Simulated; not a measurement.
# One crystal, many levels of theory: HfSSe/HfSSe (1T bilayer)

What gap does each level of theory give for HfSSe/HfSSe (1T bilayer), and in what time?

Method: density functionals, hybrids and G0W0, plane waves, PAW.

**1. Starting point**

The cell holds 6 atoms: 2 Hf, 2 S and 2 Se. Its edges and angles: a = 3.675 Å, b = 3.675 Å, c = 41.100 Å, α = 90.0°, β = 90.0°, γ = 120.0°. Regions: layer 1 (HfSSe), 3 atoms (1 Hf, 1 S and 1 Se); layer 2 (HfSSe), 3 atoms (1 Hf, 1 S and 1 Se). Vacuum lies along c.

Structure file:

```cif
data_structure
_symmetry_space_group_name_H-M 'P 1'
_symmetry_Int_Tables_number 1
_cell_length_a 3.6754
_cell_length_b 3.6754
_cell_length_c 41.1000
_cell_angle_alpha 90.000
_cell_angle_beta 90.000
_cell_angle_gamma 120.000
_cell_volume 480.81
loop_
_atom_site_label
_atom_site_type_symbol
_atom_site_fract_x
_atom_site_fract_y
_atom_site_fract_z
_atom_site_occupancy
Hf1 Hf 0.00000 0.00000 0.43088 1
S2 S 0.33333 0.66667 0.46489 1
Se3 Se 0.66667 0.33333 0.39118 1
Hf4 Hf 0.00000 0.00000 0.56912 1
S5 S 0.66667 0.33333 0.53511 1
Se6 Se 0.33333 0.66667 0.60882 1
```

The structure was relaxed with PBE-D3(BJ). The runs that relaxed it are not among those shown. Spin-orbit coupling is left out unless a step names it. The Coulomb interaction is cut off across the vacuum.

The logs state that the PAW files were generated under PBE.

**2. PBE on the 6×6×1 mesh**

Levels along a band path and on the mesh show where this functional puts the band edges.

This step: DFT, PBE, plane waves, PAW; PAW set soft_1.

input.yaml reads:

```yaml
crystal:
  lattice:
    - [3.6753559901, 0.0, 0.0]
    - [-1.837677995, 3.1829516553, 0.0]
    - [0.0, 0.0, 41.1]
  atoms:
    - { symbol: Hf, position: [0.0, 0.0, 0.4308815374] }
    - { symbol: S, position: [0.3333333333, 0.6666666667, 0.4648873815] }
    - { symbol: Se, position: [0.6666666667, 0.3333333333, 0.3911806764] }
    - { symbol: Hf, position: [0.0, 0.0, 0.5691184626] }
    - { symbol: S, position: [0.6666666667, 0.3333333333, 0.5351126185] }
    - { symbol: Se, position: [0.3333333333, 0.6666666667, 0.6088193236] }
  periodic: [true, true, false]
kpoints:
  mp_grid: { grid: [6, 6, 1] }
  band_path:
    path:
      - [0, 0, 0]
      - [0.5, 0, 0]
      - [0.3333333333333, 0.3333333333333, 0]
      - [0, 0, 0]
    npoints: 10
hamiltonian:
  xc: pbe
  pseudopotentials: { kind: paw, paw: { folder: soft_1 } }
scf:
  occupations: { method: fermi_dirac, width: 0.02 }
  n_extra_bands: 6
output:
  eigenvalues: true
  write_density: true
  write_potential: true
  elf: true
  volumetric_format: npy
```

The run is started by

```console
dft run input.yaml --threads 4 --pin off --max-ram 17510MiB --backend cpu --events-out ev --progress --plain --runs-dir out
```

Numbers of over 12 decimals in the logs are rounded to 6 here.

The program printed:

```text
scf.n_extra_bands = 6 over 48 filled bands (N_el = 96.0): the run solves 54 bands
Engine: dft, aarch64-unknown-linux-gnu
Pseudopotentials: kind: paw
Pseudopotential: Hf, paw, valence charge 26, recommended cutoff 420 eV (normal), soft_1/Hf.paw
Pseudopotential: S, paw, valence charge 6, recommended cutoff 420 eV (normal), soft_1/S.paw
Pseudopotential: Se, paw, valence charge 16, recommended cutoff 420 eV (normal), soft_1/Se.paw
Functional definition: PBE
  parameter kappa = 0.804
  parameter beta = 0.066725
  exchange = pbe_x(kappa = kappa, mu = beta*pi^2/3)
  correlation = pbe_c(beta = beta)
Crystal: 6 atoms, lattice volume = 480.808 Å³
Basis set: ecut = 420 eV, 9365 PW (Γ)
Bands: 54, of which v1, the nominal top of the filled ones, is band 48 counted from 1 (47 counted from 0)
Symmetry: 12 space group operations
Space group: P-3m1 (ITA 164), of the structure as read, at distance tolerance 7.8e-5 Å
k-points: 7 of 36
Non-local potential: Hf, projectors of the file, l = 0: 3, l = 1: 2, l = 2: 2, l = 3: 3
Non-local potential: S, projectors of the file, l = 0: 2, l = 1: 2, l = 2: 1
Non-local potential: Se, projectors of the file, l = 0: 2, l = 1: 2, l = 2: 3, l = 3: 1
PAW form: soft (Blöchl's): semilocal exchange-correlation on the pseudo side does not see the compensation charge
PAW one-centre angular grid: Hf, 590 points (default); XC on 64 Gauss nodes
PAW one-centre angular grid: S, 110 points (default); XC on 64 Gauss nodes
PAW one-centre angular grid: Se, 590 points (default); XC on 64 Gauss nodes
Initial density: superposition of atomic densities (neutral atoms: chi_scale 0, normalization atom)
Initial wavefunctions: pseudopotential atomic-orbital guess
Functional: x = pbe(κ = 0.804, μ = 0.219515), c = pbe(β = 0.066725)
SCF iter   1: F=—  HF=-44196.760944 eV  |F-HF|=—  |Δ(HF+E_count)|=         —  Δρ=2.56e-2  dr2=5.04e0  ethr=3.10e-3  ⟨swp⟩=13.1  Hψ=2076  notcnv=0
preconditioner: auto → Resta (q_TF=auto, 2.086 Å⁻¹)  ε∞=2.5  [insulator: Δε(μ)=1.447 eV  Ē_g=10.847 eV  σ=0.020 eV  W_gap=1.00  n_scr=80 (ndim 8)  ℏωp=13.1 eV  f_vac=0.696  D(μ)=0.00/eV (n_scr^D=0)  ε∞_Penn≈2.5  vacuum switching on, ρ_ref=8.5e-3 e/Å³]
SCF iter   2: F=—  HF=-44195.461812 eV  |F-HF|=—  |Δ(HF+E_count)|=    1.30e0  Δρ=1.04e-2  dr2=6.46e-1  ethr=3.10e-3  ⟨swp⟩=4.6  Hψ=818  notcnv=0  defer=14
SCF iter   3: F=—  HF=-44195.353915 eV  |F-HF|=—  |Δ(HF+E_count)|=   1.08e-1  Δρ=5.48e-3  dr2=1.53e-1  ethr=6.72e-4  ⟨swp⟩=3.0  Hψ=752  notcnv=0  defer=14
SCF iter   4: F=—  HF=-44195.348932 eV  |F-HF|=—  |Δ(HF+E_count)|=   4.98e-3  Δρ=2.25e-3  dr2=4.63e-2  ethr=1.59e-4  ⟨swp⟩=3.9  Hψ=825  notcnv=0  defer=14
SCF iter   5: F=—  HF=-44195.350222 eV  |F-HF|=—  |Δ(HF+E_count)|=   1.29e-3  Δρ=1.15e-3  dr2=3.08e-2  ethr=4.83e-5  ⟨swp⟩=4.3  Hψ=724  notcnv=0  defer=12
SCF iter   6: F=—  HF=-44195.348213 eV  |F-HF|=—  |Δ(HF+E_count)|=   2.01e-3  Δρ=3.99e-4  dr2=1.86e-3  ethr=3.21e-5  ⟨swp⟩=3.9  Hψ=587  notcnv=0  defer=10
SCF iter   7: F=—  HF=-44195.348058 eV  |F-HF|=—  |Δ(HF+E_count)|=   1.55e-4  Δρ=1.39e-4  dr2=2.09e-4  ethr=1.93e-6  ⟨swp⟩=3.3  Hψ=759  notcnv=0  defer=10
SCF iter   8: F=—  HF=-44195.348075 eV  |F-HF|=—  |Δ(HF+E_count)|=   1.74e-5  Δρ=5.42e-5  dr2=1.20e-5  ethr=2.18e-7  ⟨swp⟩=2.9  Hψ=761  notcnv=0  defer=10
SCF iter   9: F=—  HF=-44195.348278 eV  |F-HF|=—  |Δ(HF+E_count)|=   2.03e-4  Δρ=1.49e-5  dr2=1.24e-6  ethr=1.25e-8  ⟨swp⟩=3.1  Hψ=868  notcnv=0  defer=10
SCF iter  10: F=-44195.348280 eV  HF=-44195.348280 eV  |F-HF|=3.84e-8  |Δ(HF+E_count)|=   1.10e-6  Δρ=4.15e-6  dr2=7.74e-8  ethr=1.04e-10  ⟨swp⟩=13.0  Hψ=2054  notcnv=0
SCF 1 converged in 10 iterations: F = -44195.348280 eV  dr2 = 7.74e-8
[...]
NSCF: frozen V_eff on 31 k-points
WARN: The output density's exchange-correlation potential varies sharply where the density is thin. Do not read a vacuum level from v_tot or v_xc, or from such a field of the output density. On a cell that repeats whose density bears no net charge and no dipole along the vacuum's axis use v_es (v_loc + v_h of the components); under efield.dipole_correction with no amplitude use v_es + v_field, which holds any externa [...]
SCF converged after 10 iterations
Free energy (F): -44195.348280 eV
Harris-Foulkes:  -44195.348280 eV  (|F-HF|=3.84e-8)
Internal energy: -44195.348280 eV  (E = F + TS)
E sigma→0 (E₀):  -44195.348280 eV
Fermi energy:    -5.382518 eV
--- Per-component energies (eV) ---
  E_band       = -2613.196057
  E_kinetic    = 1243.686559
  E_local      = -478096.065066  (includes V_loc(G=0)·N_el)
  E_nonlocal   = -518.886272
  E_hartree    = 238063.117478
  E_xc         = -880.762717
  E_vxc        = -855.251280  (∫ρ·V_xc dr)
  E_paw        = -20871.746593  (= ΣΔE_a)
  E_vpaw       = -512.896682  (= ΣTr[D̂ρ^β])
  E_aug_tail   = -0.000585  (compensation charges beyond the density's cutoff)
  E_ewald      = 216865.308917
  E_smearing   = -0.000000  (= −TS)
  E_closure    = -0.000000  (closes the sum)
  Σ components = -44195.348280   (vs F -44195.348280, Δ=0.00e0)
--- Band table (eV; the first three rows and the last of 7) ---
  k-point 0: bands = [... 44 lower, -5.7754, -5.7754, -5.7067, -5.7067, -4.1629, -4.1629, -4.1275, -4.1275, ... 2 higher]
  k-point 1: bands = [... 44 lower, -6.7648, -6.4101, -6.3360, -6.3317, -4.3183, -4.2908, -3.3686, -3.3479, ... 2 higher]
  k-point 2: bands = [... 44 lower, -7.2051, -6.8650, -6.8199, -6.7971, -4.8550, -4.8025, -2.5680, -2.5137, ... 2 higher]
  k-point 6: bands = [... 44 lower, -8.0673, -7.8267, -7.8267, -7.8166, -3.4953, -3.3074, -2.8435, -2.8435, ... 2 higher]
```

Run time: 9.1 s. Hardware: 4 threads of Arm Neoverse V1, shared host; peak memory 1 GiB; 35 s of CPU time.

Numbers from this step:

- filled bands: 48
- gap: 0.6563 eV
- valence top at: Γ
- conduction bottom at: M
- least direct gap: 1.544 eV
- cell height: 41.10 Å
- thickness between outer atoms: 8.945 Å
- ionisation potential (top face): 5.707 eV
- electron affinity (top face): 5.050 eV

Over mesh and path the gap is 0.656 eV, from k = Γ to k = (0.500, 0.000, 0.000). The least direct gap found is 1.544 eV, at k = Γ. The program's warnings for this run: xc potential rough in thin density.

**3. PBE+SOC on the 6×6×1 mesh**

This run has two-component orbitals with spin-orbit coupling.

This step: DFT, PBE with spin-orbit coupling, plane waves, PAW; PAW set soft_1.

input.yaml, the sections that differ from step 2:

```yaml
kpoints:
  mp_grid: { grid: [6, 6, 1] }
  band_path:
    path: [[0.0, 0.0, 0.0], [0.5, 0.0, 0.0], [0.3333333333, 0.3333333333, 0.0]]
    npoints: 1
hamiltonian:
  xc: pbe
  pseudopotentials: { kind: paw_fr, paw: { folder: soft_1 } }
scf:
  occupations: { method: fermi_dirac, width: 0.02 }
  n_extra_bands: 12
magnetization:
  noncollinear: true
  spin_orbit: true
# crystal, output: as in step 2
```

The program printed:

```text
[...]
non-collinear run that drives no moment, with spin-orbit: no starting moment large enough to seed its density (crystal.atoms[].spin), no starting occupations that ask for one, no magnetisation constraint and no magnetic field, so the semilocal B_xc is pinned to zero
Crystal: 6 atoms, lattice volume = 480.808 Å³
Basis set: ecut = 420 eV, 9365 PW (Γ)
Bands: 108, of which v1, the nominal top of the filled ones, is band 96 counted from 1 (95 counted from 0)
Symmetry: 12 space group operations + 12 with time reversal
[...]
k-points: 7 of 36
Projection manifold: j_resolved (fully-relativistic pseudo-atomic orbitals)
[...]
SCF iter   1: F=—  HF=-44234.375463 eV  |F-HF|=—  |Δ(HF+E_count)|=         —  Δρ=2.55e-2  dr2=4.95e0  dr2_m=0.00e0 (ungated)  ethr=3.10e-3  |M|=0.00e0 ∫|m|=0.00e0 μB  |m|>n=0.0e0 m-floor=0.0e0 τ_xc=0.0e0  β_m=0.30  ⟨swp⟩=11.7  Hψ=2533  notcnv=0
[...]
site 2: m = (+0.0000, +0.0000, +0.0000) μB, |m| = 0.0000 μB  (R = 1.10 Å)
  site 3: m = (+0.0000, +0.0000, +0.0000) μB, |m| = 0.0000 μB  (R = 1.05 Å)
  site 4: m = (+0.0000, +0.0000, +0.0000) μB, |m| = 0.0000 μB  (R = 1.05 Å)
  site 5: m = (+0.0000, +0.0000, +0.0000) μB, |m| = 0.0000 μB  (R = 1.10 Å)
Free energy (F): -44232.983280 eV
[...]
Internal energy: -44232.983279 eV  (E = F + TS)
E sigma→0 (E₀):  -44232.983279 eV
Entropy (-TS):   -0.000000 eV (-0.000 meV/atom)
Fermi energy:    -5.310003 eV
[...]
--- Band table (eV; the first three rows and the last of 7) ---
  k-point 0: bands = [... 92 lower, -5.6355, -5.6355, -5.5631, -5.5631, -4.1730, -4.1730, -4.1591, -4.1591, ... 8 higher]
  k-point 1: bands = [... 92 lower, -6.3607, -6.3607, -6.2102, -6.2102, -4.3131, -4.3131, -4.2730, -4.2730, ... 8 higher]
  k-point 2: bands = [... 92 lower, -6.8190, -6.8190, -6.6655, -6.6655, -4.8421, -4.8421, -4.7849, -4.7849, ... 8 higher]
  k-point 6: bands = [... 92 lower, -7.8025, -7.8025, -7.7866, -7.7866, -3.4906, -3.4906, -3.3117, -3.3117, ... 8 higher]
[key lines of the parts left out:]
SCF converged after 11 iterations
Magnetization: |M| = 0.0000 μB,  M = (+0.0000, +0.0000, +0.0000) μB
```

Wall time 56 s (4 threads); peak memory 3.1 GiB.

This step gave:

| Item | Value |
| --- | --- |
| gap | 0.5281 eV |
| valence top at | Γ |
| conduction bottom at | M |
| least direct gap | 1.390 eV |
| cell height | 41.10 Å |
| thickness between outer atoms | 8.945 Å |
| ionisation potential (top face) | 5.563 eV |
| electron affinity (top face) | 5.035 eV |

Over mesh and listed points the gap is 0.528 eV, from k = Γ to k = (0.500, 0.000, 0.000). The least direct gap found is 1.390 eV, at k = Γ. PBE+SOC against PBE: 0.528 − 0.656 = −0.128 eV, with the same mesh, set of files (read in its fully relativistic form for the spin-orbit run) and cutoff, and both edges at the same k points. The spin-orbit run sees mesh and listed points alone, so its gap is an upper bound: the coupling can move an edge off these points, and the change over the zone, its sign included where it is small, is not known. The program's warnings for this run: xc potential rough in thin density.

**4. HSE06 on the 6×6×1 mesh**

HSE06 mixes in a quarter of exact exchange at short range.

This step: DFT, HSE06, plane waves, PAW; PAW set soft_1.

Edit input.yaml of step 3 so:

```diff
@@ -19,10 +19,7 @@
 hamiltonian:
-  xc: pbe
-  pseudopotentials: { kind: paw_fr, paw: { folder: soft_1 } }
+  xc: hse06
+  pseudopotentials: { kind: paw, paw: { folder: soft_1 } }
 scf:
-  occupations: { method: fermi_dirac, width: 0.02 }
-  n_extra_bands: 12
-magnetization:
-  noncollinear: true
-  spin_orbit: true
+  occupations: { method: fixed }
+  n_extra_bands: 6
 output:
```

The program printed:

```text
[...]
davidson cushion auto → on  (no smearing: the cushion is to keep the highest requested band from converging to the state above it; pin scf.eigensolver.cushion to override)
Crystal: 6 atoms, lattice volume = 480.808 Å³
Basis set: ecut = 420 eV, 9365 PW (Γ)
Bands: 54, of which v1, the nominal top of the filled ones, is band 48 counted from 1 (47 counted from 0)
Symmetry: 12 space group operations
[...]
k-points: 7 of 36
[...]
k-point 0: bands = [... 44 lower, -6.3713, -6.3713, -6.3001, -6.3001, -3.9088, -3.9088, -3.8691, -3.8691, ... 2 higher]
  k-point 1: bands = [... 44 lower, -7.4636, -7.0263, -6.9866, -6.9428, -4.1002, -4.0631, -3.0647, -3.0364, ... 2 higher]
  k-point 2: bands = [... 44 lower, -7.9495, -7.5731, -7.5371, -7.5022, -4.6869, -4.6485, -2.1442, -2.0801, ... 2 higher]
  k-point 6: bands = [... 44 lower, -8.9355, -8.6917, -8.6393, -8.6393, -3.1771, -2.9465, -2.4771, -2.4771, ... 2 higher]
  the weakly bound empty levels are not read free of the cell's end (exact_exchange)
[key lines of the parts left out:]
Free energy (F): -44200.593670 eV
Fermi energy:    -6.300099 eV
```

It took 3.2 min on 4 threads; peak memory 9 GiB; 12 min of CPU time.

This step gave:

```yaml
gap: 1.388 eV
valence_top_at: Γ
conduction_bottom_at: M
least_direct_gap: 2.391 eV
ionisation_potential_top_face: 6.300 eV
electron_affinity_top_face: 4.912 eV
exact_exchange_fraction: 0.25
```

Over mesh and listed points the gap is 1.388 eV, from k = Γ to k = (0.500, 0.000, 0.000). The least direct gap found is 2.391 eV, at k = Γ. HSE06 against PBE: 1.388 − 0.656 = +0.732 eV, with the same mesh, files and cutoff, and both edges at the same k points. The program's warnings for this run: xc potential rough in thin density.

**5. G0W0@PBE, 6×6×1 mesh, 709 empty bands, screening to 75 eV, PAW set soft_1 files**

G0W0 replaces the xc potential by a self-energy built once from the orbitals of the start. Levels are corrected in the window of bands that the input names, at points of the mesh.

This step: G0W0 on PBE, plane waves, PAW; PAW set soft_1.

Edit input.yaml of step 4 so:

```diff
@@ -15,7 +15,4 @@
   mp_grid: { grid: [6, 6, 1] }
-  band_path:
-    path: [[0.0, 0.0, 0.0], [0.5, 0.0, 0.0], [0.3333333333, 0.3333333333, 0.0]]
-    npoints: 1
 hamiltonian:
-  xc: hse06
+  xc: pbe
   pseudopotentials: { kind: paw, paw: { folder: soft_1 } }
@@ -23,8 +20,8 @@
   occupations: { method: fixed }
-  n_extra_bands: 6
-output:
-  eigenvalues: true
-  write_density: true
-  write_potential: true
-  elf: true
-  volumetric_format: npy
+  convergence: { dr2_threshold: 1.0e-10 }
+gw:
+  n_empty_bands: 709
+  ecut_chi: 75.0
+  qp_bands: [v2, c2]
+  qp_kpoints: band_edges
+  screening: { model: contour_deformation }
```

The program printed:

```text
[...]
Crystal: 6 atoms, lattice volume = 480.808 Å³
Basis set: ecut = 420 eV, 9365 PW (Γ)
Bands: 58, of which v1, the nominal top of the filled ones, is band 48 counted from 1 (47 counted from 0)
Symmetry: 12 space group operations
[...]
k-points: 7 of 36
[...]
1    50     -4.2906   -10.5318    -4.3116   -15.3381  0.7237    -3.7859    -3.7960  root
[...]
3    47     -6.9111   -17.9286     2.0856   -15.3521  0.7118    -7.4128    -7.4020  root
     3    48     -6.8283   -18.0227     2.0721   -15.4625  0.7147    -7.3267    -7.3163  root
     3    49     -5.0502   -10.2045    -3.8273   -14.4525  0.7313    -4.6234    -4.6296  root
     3    50     -4.9725   -10.3755    -3.7634   -14.5671  0.7299    -4.5378    -4.5443  root
[key lines of the parts left out:]
SCF converged after 15 iterations
Free energy (F): -44195.348280 eV
Fermi energy:    -5.706571 eV
```

It took 12 min on 4 threads; peak memory 6.2 GiB; 49 min of CPU time.

Numbers from this step:

* bands summed: 757
* plane waves in the screening matrix: 749
* G0W0 gap over the corrected points: 1.462 eV
* k of the valence top: 0, 0, 0
* k of the conduction bottom: 0, -0.5, 0
* starting gap on the mesh: 0.6564 eV
* Z at the valence top: 0.7279
* Z at the conduction bottom: 0.7313
* least direct G0W0 gap over the corrected points: 2.466 eV

Over 4 of 7 irreducible mesh points the G0W0 gap is 1.462 eV, from k = Γ to k = (0.000, -0.500, 0.000). The PBE gap of this run on the mesh is 0.656 eV. The two states that bound the G0W0 gap lie that far apart at the start, so the correction of the gap is 1.462 − 0.656 = +0.806 eV.

[end of part 1 of 2]

[Paths, hosts, dates, memory and timing lines, banners, echoed tables and standing remarks are left out of the program output.]

[Logs are printed without paths, hosts, clocks, repeated set-up lines and the standing remarks that a program may print on its own settings, such as how far it seeks lower states.]

[Runs of the session that timed out or met a known fault of the program may be left out.]

[Cells called generated may have been cut or substituted from an entry of the Crystallography Open Database or the Materials Project.]

[Hosts, paths, dates, database ids (printed as entryN), source tags and the programs' standing remarks are cut or masked in the printed files.]
